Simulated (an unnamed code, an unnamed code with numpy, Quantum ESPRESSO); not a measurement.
# Quantum ESPRESSO and the unnamed code on the carriers of GeCl2 (invented, CdI2 type), part 2 of 2

Wanted: the same band-edge quantities of GeCl2 (invented, CdI2 type) from two programs at one cell.

Quantum ESPRESSO 7.5 and the unnamed code; DFT PBEsol, scalar-relativistic, plane waves, GBRV ultrasoft pseudopotentials (the session's first sound run).

So far. Step 9 (Bands over the whole zone, the unnamed code): The path shows an indirect gap of 2.34 eV (valence top at H, conduction bottom at A). The least direct gap is 2.72 eV. Step 10 (Effective masses, the unnamed code): The refined gap is 2.341 eV, within a few meV of the value on the ground-state mesh.

## 11. Transport from the interpolated bands, the unnamed code

This step: DFT PBEsol, scalar-relativistic, plane waves, PAW; PAW set soft_1 (unnamed code with numpy post-processing).

Numbers from this step:

```
hole density-of-states mass at 300 K : 2.47 m_e, all valleys
gap used                             : 2.341 eV
```

Mean of the diagonal. Seebeck coefficient against n-type doping:

```
n-type doping (cm^-3)  300 K (μV/K)  600 K (μV/K)  900 K (μV/K)
               1.0e17          -647          -737          -784
               1.0e18          -449          -538          -586
               3.0e18          -356          -444          -491
               1.0e19          -256          -342          -388
               3.0e19          -171          -250          -294
               1.0e20         -93.6          -155          -195
               3.0e20         -40.5         -78.9          -112
               1.0e21         -13.9         -32.5         -64.5
```

Mean of the diagonal. Seebeck coefficient against p-type doping:

```
p-type doping (cm^-3)  300 K (μV/K)  600 K (μV/K)  900 K (μV/K)
               1.0e17           825           984          1039
               1.0e18           627           785           841
               3.0e18           533           691           746
               1.0e19           430           587           642
               3.0e19           338           493           548
               1.0e20           245           392           445
               3.0e20           177           304           352
               1.0e21           136           216           252
```

Settings: bands on 18×18×8 points, 1514 star functions (5 a point), sums on 90×90×50; no shift of the gap.

The thermal density-of-states mass of electrons, 0.72 mₑ, agrees with 0.68 mₑ from the curvature and the valley count.

## 12. Deformation potentials, the unnamed code

Numbers from this step:

| Property | Result |
| --- | --- |
| conduction volume potential | -1.628 eV, from the deepest semicore band |
| valence volume potential | 0.238 eV, from the deepest semicore band |
| longitudinal constants | 42.2, 42.2, 4.4 GPa, along x, y and z of the run's Cartesian frame, ions relaxed |
| effective acoustic potentials | 1.92, 1.05 eV, electrons and holes, as the scattering model takes them: the volume part, with a shear part where a uniaxial potential or b and d were obtained; below cubic symmetry the r.m.s. over the strain directions that were run, each counted once |
| bulk modulus | 4.2 GPa |
| volume deformation potential of the gap | -1.865 eV, dE_gap/dlnV |
| pressure coefficient of the gap | -257.7 meV/GPa |

Central differences at +-0.005; hydro per unit volume strain; mean over a degenerate set; potential at the nuclei: smooth potential under a Gaussian of 0.2 Å, mean over atoms; neither reference gives absolute potentials. Deformation, by row:

```
strain        band  point  kx (Å⁻¹)  ky (Å⁻¹)  kz (Å⁻¹)  dE/d(strain), from the electrostatic potential at the nuclei (eV)  the same from the deepest semicore band (eV)  lowest branch less the mean (eV)  highest branch less the mean (eV)
 hydro  conduction      A         0         0    -0.504                                                             -2.673                                        -1.628                                 -                                  -
 hydro     valence      H    -1.088         0    -0.504                                                             -0.808                                         0.238                                 -                                  -
    xx  conduction      A         0         0    -0.504                                                             -4.149                                        -2.681                                 -                                  -
    xx     valence      H    -1.088         0    -0.504                                                             -0.513                                         0.955                                 -                                  -
    zz  conduction      A         0         0    -0.504                                                              0.257                                         0.408                                 -                                  -
    zz     valence      H    -1.088         0    -0.504                                                             -1.289                                        -1.137                                 -                                  -
```

One per cent more volume, by uniform scaling, moves the gap of 2.34 eV by -19 meV.

## 13. Zone-centre phonons and dielectric response, the unnamed code

Phonons follow from the second derivative of the energy, found here by linear response.

This step: DFT PBEsol, scalar-relativistic, plane waves, PAW; PAW set soft_1 (unnamed code).

input.yaml

```yaml
crystal:
  lattice:
    - [3.8513536758, 0.0, 0.0]
    - [-1.9256768379, 3.3353701222, 0.0]
    - [0.0, 0.0, 6.236632778]
  atoms:
    - { symbol: Ge, position: [0.0, 0.0, 0.0] }
    - { symbol: Cl, position: [0.3333333333, 0.6666666667, 0.235336229] }
    - { symbol: Cl, position: [0.6666666667, 0.3333333333, 0.764663771] }
kpoints:
  mp_grid: { grid: [9, 9, 4] }
hamiltonian:
  xc: pbesol
  pseudopotentials: { kind: paw, paw: { folder: soft_1 }, xc_functional: pbe }
scf:
  occupations: { method: fixed }
output:
  eigenvalues: true
phonons:
  method: dfpt
  dielectric: true
  rigid_motions: translations
```

Started as:

```
$ dft run input.yaml --threads 4 --pin off --max-ram 9216MiB --backend cpu --events-out ev --progress --plain --runs-dir out
```

The job ended after 27 s (4 threads of Arm Neoverse V2, shared host; peak memory 0.78 GiB).

Numbers from this step:

* free energy: -6377.3760 eV
* VBM k: 0.3333, 0.3333, -0.5
* CBM k: 0, 0, -0.5
* point group: -3m

ε∞:

```
5.21 0.00 0.00
0.00 5.21 0.00
0.00 0.00 3.13
```

ε₀ (ions relaxed, fixed cell):

```
118.1   0.0   0.0
  0.0 118.1   0.0
  0.0   0.0   3.7
```

Born charge (rows field, columns displacement) (e), principal values of the symmetric part by kind of site:

```
atom  atoms with these values    low  middle   high   mean
 Ge1                        1   1.37    4.25   4.25   3.29
 Cl2                        2  -2.12   -2.12  -0.68  -1.64
```

In full for Cl2:

```
-2.12  0.00  0.00
 0.00 -2.12  0.00
 0.00  0.00 -0.68
```

The ions raise the dielectric constant from 4.52 to 79.9, as means over the axes. At Γ itself the modes leave out the LO-TO term; with it the longitudinal polar modes lie above their transverse partners.

## 14. What came out

| Property | Result |
| --- | --- |
| gap | 2.34 (Quantum ESPRESSO), 2.34 (unnamed code) eV |
| electron conductivity mass | 0.486 (Quantum ESPRESSO), 0.488 (unnamed code) mₑ |
| Seebeck, n-type 1e19 cm⁻³, 300 K | -256 (Quantum ESPRESSO), -256 (unnamed code) µV/K |
| Seebeck, p-type 1e19 cm⁻³, 300 K | 430 (Quantum ESPRESSO), 430 (unnamed code) µV/K |
| volume deformation potential of the gap | -1.86 (Quantum ESPRESSO), -1.86 (unnamed code) eV |
| pressure coefficient of the gap | -262 (Quantum ESPRESSO), -258 (unnamed code) meV/GPa |
| bulk modulus | 4.1 (Quantum ESPRESSO), 4.2 (unnamed code) GPa |
| ε∞ | 4.52 (Quantum ESPRESSO), 4.52 (unnamed code) |
| static dielectric constant | 77.8 (Quantum ESPRESSO), 79.9 (unnamed code) |

The gaps differ by 1 meV. Among the quantities of the table that exceed 0.2 in their units, and the masses, the largest relative difference is in the static dielectric constant (2.6 %), and the median over these 9 is 0.0 %. The programs use different potentials, which explains part of the differences. Potentials of a single edge depend on each program's reference level, so only differences of edges are ranked here. The runs shown took, of CPU time, 2.2 min in the unnamed code, on shared hosts. The structure was relaxed in Quantum ESPRESSO beforehand. The strained runs behind the potentials are not shown. Semilocal functionals usually give gaps that are too small, and light masses that are too light along with them. Spin–orbit coupling is left out, which can shift and split bands of the heavier elements. The structure was built on a prototype and is not known to exist; its stability against other structures was not tested. The PAW files were made for PBE, whichever functional acts on the valence electrons. Below cubic symmetry pressure strains the axes unequally, so the pressure coefficient is built from the potentials along the axes and differs from −a/B.

[Launcher and loader lines and one remark on files are left out of these logs.]

[Logs are printed without paths, hosts, clocks, repeated set-up lines and the standing remarks that a program may print on its own settings, such as how far it seeks lower states.]

[Hosts, paths, dates, database ids (printed as entryN), source tags and the programs' standing remarks are cut or masked in the printed files.]
